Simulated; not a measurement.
# The 1T-HfS2 bilayer (AA) between two gates, part 2 of 2

Aim: screening and gap of the neutral 1T-HfS2 bilayer (AA) between oppositely charged gates.

Plane-wave DFT, PBE-D3(BJ), built-in PAW (set soft_1); PAW set soft_1 (the session's first sound run).

So far, gap along the path (eV): step 3 (gated layer, displacement field 0) 1.13; step 4 (displacement field 0.905 V/nm) 1.08; step 5 (displacement field 1.81 V/nm) 1.00; step 6 (displacement field 2.71 V/nm) 0.912; step 7 (displacement field 3.62 V/nm) 0.822.

**8. Gated layer, displacement field -1.81 V/nm (continued)**

The density of states has structure finer than the step of the table below, so its rows give means over 0.2 eV, whole bins alone (the curve runs from -3 to 2.5 eV). Peaks (eV: height): -2.91: 24.1, -2.76: 13.1, -2.64: 9.72, -2.17: 7.74, -1.60: 8.25, -1.29: 7.35, -0.77: 7.95.

Table of density of states by energy, zero at the Fermi level of the run, which the smearing sets inside the gap; means over each step:

```tsv
energy (eV)	density of states (states/eV a cell)
-2.8	9.96
-2.6	5.74
-2.4	4.51
-2.2	5.07
-2.0	4.99
-1.8	6.14
-1.6	6.59
-1.4	4.54
-1.2	3.45
-1.0	2.07
-0.8	2.42
-0.6	0.362
-0.4	0.00493
-0.2	0
0.0	0
0.2	0
0.4	0
0.6	0.898
0.8	2.01
1.0	2.39
1.2	2.69
1.4	3.66
1.6	4.31
1.8	3.07
2.0	2.87
2.2	2.75
2.4	2.66
```

The gap, the smaller of path and mesh, is 1.001 eV.

**9. The series together**

This step: plane-wave DFT, PBE-D3(BJ), built-in PAW (set soft_1); response to a displacement field between two gates; PAW set soft_1.

The potential behind each gate is read from every run and counted from the uncharged case.

Numbers from this step:

```yaml
electrostatic_distance_between_the_gates: 9.254 Å
geometric_distance_between_the_gates: 18.71 Å
```

Electron's potential behind the upper gate less behind the lower, less the value without field. Step of the electron's potential energy between the gates against displacement field D/eps0:

```tsv
displacement field D/eps0 (V/nm)	step of the electron's potential energy between the gates (eV)
-1.81	-1.68
0.00	0
0.90	0.838
1.81	1.68
2.71	2.51
3.62	3.35
```

The smaller of the gaps on the path and on the k-mesh, counted as 0 under 0.03 eV. Table of gap by displacement field D/eps0:

```tsv
displacement field D/eps0 (V/nm)	gap (eV)
-1.81	1.00
0.00	1.13
0.90	1.08
1.81	1.00
2.71	0.912
3.62	0.822
```

By hand: 3.62 V/nm over the 18.71 Å between the sheets would give 6.77 V in vacuum; the run has 3.35 V, as over 9.25 Å.

**10. A changed input**

This step: plane-wave DFT, PBE-D3(BJ), built-in PAW (set soft_1).

An input spoilt on purpose, to show how the run answers: it repeats the earlier run at 0.905 V/nm with scf.max_iter to 2.

The input, input.yaml:

```yaml
crystal:
  lattice:
    - [3.6117701218, 0.0, 0.0]
    - [-1.8058850609, 3.1278846781, 0.0]
    - [0.0, 0.0, 48.1097687458]
  atoms:
    - { symbol: S, position: [0.6666666667, 0.3333333333, 0.4094802472] }
    - { symbol: Hf, position: [0.0, 0.0, 0.4397887068] }
    - { symbol: S, position: [0.3333333333, 0.6666666667, 0.4700328987] }
    - { symbol: S, position: [0.6666666667, 0.3333333333, 0.5299671013] }
    - { symbol: Hf, position: [0.0, 0.0, 0.5602112932] }
    - { symbol: S, position: [0.3333333333, 0.6666666667, 0.5905197528] }
  periodic: [true, true, false]
  symmetry: { detect: true }
kpoints:
  mp_grid: { grid: [24, 24, 1] }
  band_path:
    path: [[0, 0, 0], [0.5, 0, 0], [0.33333333, 0.33333333, 0], [0, 0, 0]]
    npoints: 16
hamiltonian:
  xc: pbe
  dispersion: d3bj
  pseudopotentials: { kind: paw, paw: { folder: soft_1 } }
scf:
  occupations: { method: fermi_dirac, width: 0.02585 }
  convergence: { dr2_threshold: 1.0e-10 }
  max_iter: 2
output:
  forces: true
  eigenvalues: true
  write_potential: true
  write_density: true
  volumetric_format: npy
external_charges:
  - { charge: 0, barrier: 10, axis: 3, height: 31.91, sigma: 0.25 }
  - { charge: -0.005649, axis: 3, height: 33.41, sigma: 0.5 }
  - { charge: 0, barrier: 10, axis: 3, height: 16.2, sigma: 0.25 }
  - { charge: 0.005649, axis: 3, height: 14.7, sigma: 0.5 }
```

The run is started by

```console
> dft run input.yaml --threads 4 --pin off --max-ram 8192MiB --backend cpu --events-out ev --progress --plain --runs-dir out
```

It took 25 s on 4 threads of Intel Xeon Platinum 8375C at 2.90GHz (Ice Lake), shared host; peak memory 1.5 GiB.

The program's message: “Error: did not converge after 2 iterations: dr2 = 6.61e-1 (threshold 1.00e-10), under the density mixer `msr1`, which `scf.mixing.algorithm: auto` chose by the deck's other keys (type `scf.mixing.algo …”

The fault put into the input: too few SCF iterations.

**11. A changed input: basis.ecutwfc = "550 eV"**

Another changed input: it repeats the earlier run at 0.905 V/nm with basis.ecutwfc to 550 eV.

Changes to input.yaml since step 10:

```diff
@@ -26,3 +26,2 @@
   convergence: { dr2_threshold: 1.0e-10 }
-  max_iter: 2
 output:
@@ -38 +37,3 @@
   - { charge: 0.005649, axis: 3, height: 14.7, sigma: 0.5 }
+basis:
+  ecutwfc: "550 eV"
```

Run time: 97 s. Hardware: 4 threads; peak memory 2.2 GiB.

Numbers from this step:

```
gap on the k-mesh                                                                   : 1.082 eV
gap along the path                                                                  : 1.082 eV
smallest direct gap along the path                                                  : 1.960 eV
gap, the smaller of path and mesh                                                   : 1.082 eV
potential beyond the upper barrier and gate, less the barrier, from the Fermi level : 6.170 eV
```

Electronic bands along the path, in eV, zero at the Fermi level of the run, which the smearing sets inside the gap:

```tsv
point	band 35	band 36	band 37	band 38	band 39	band 40	band 41	band 42
Γ	-0.65	-0.65	-0.53	-0.53	1.43	1.43	1.53	1.53
halfway	-1.57	-1.41	-1.34	-0.97	1.00	1.10	2.72	2.82
M	-2.20	-1.73	-1.61	-1.55	0.56	0.68	3.56	3.66
halfway	-2.66	-2.40	-2.11	-1.82	1.39	1.57	3.30	3.35
K	-2.59	-2.40	-2.37	-2.26	2.18	2.32	2.90	2.92
halfway	-2.22	-2.13	-1.28	-1.12	1.72	1.86	1.99	2.19
Γ	-0.65	-0.65	-0.53	-0.53	1.43	1.43	1.53	1.53
```

```tsv
quantity	this run	earlier run	difference
gap along the path (eV)	1.082	1.082	2.5e-4
smallest direct gap along the path (eV)	1.960	1.959	4.0e-4
gap on the k-mesh (eV)	1.082	1.082	2.5e-4
potential beyond the upper barrier and gate, less the barrier, from the Fermi level (eV)	6.170	6.170	0
```

Nothing in the table moves by 0.01 in its unit.

**12. Results**

- gap with uncharged gates: 1.13 eV
- electrostatic distance between the gates: 9.25 Å
- geometric distance between the gates: 18.7 Å
- gap at 3.62 V/nm: 0.822 eV

**Reading.** The gap goes from 1.13 to 0.82 eV at 3.6 V/nm. The layers screen the field: the voltage is that of a vacuum gap 9.5 Å narrower than the real distance. The gates are charged sheets behind model barriers, not atoms. Gaps are the smaller of those on the path and on the mesh; band edges between these points would make them smaller still. Spin-orbit coupling is left out, which matters for the bands of elements this heavy.

[Logs are printed without paths, hosts, clocks, repeated set-up lines and the standing remarks that a program may print on its own settings, such as how far it seeks lower states.]

[Hosts, paths, dates, database ids (printed as entryN), source tags and the programs' standing remarks are cut or masked in the printed files.]

[Maps of the electrostatic potential energy from the program leave out the sawtooth potential of an applied field or a dipole correction, so their vacuum need not be flat; planar profiles and work functions include it.]

[The density of states shown here was stored with 400 of the rows of the run's finer table, so its peaks can read low, often by over a quarter, or be missed, and its means over a window can be off by a tenth or more.]
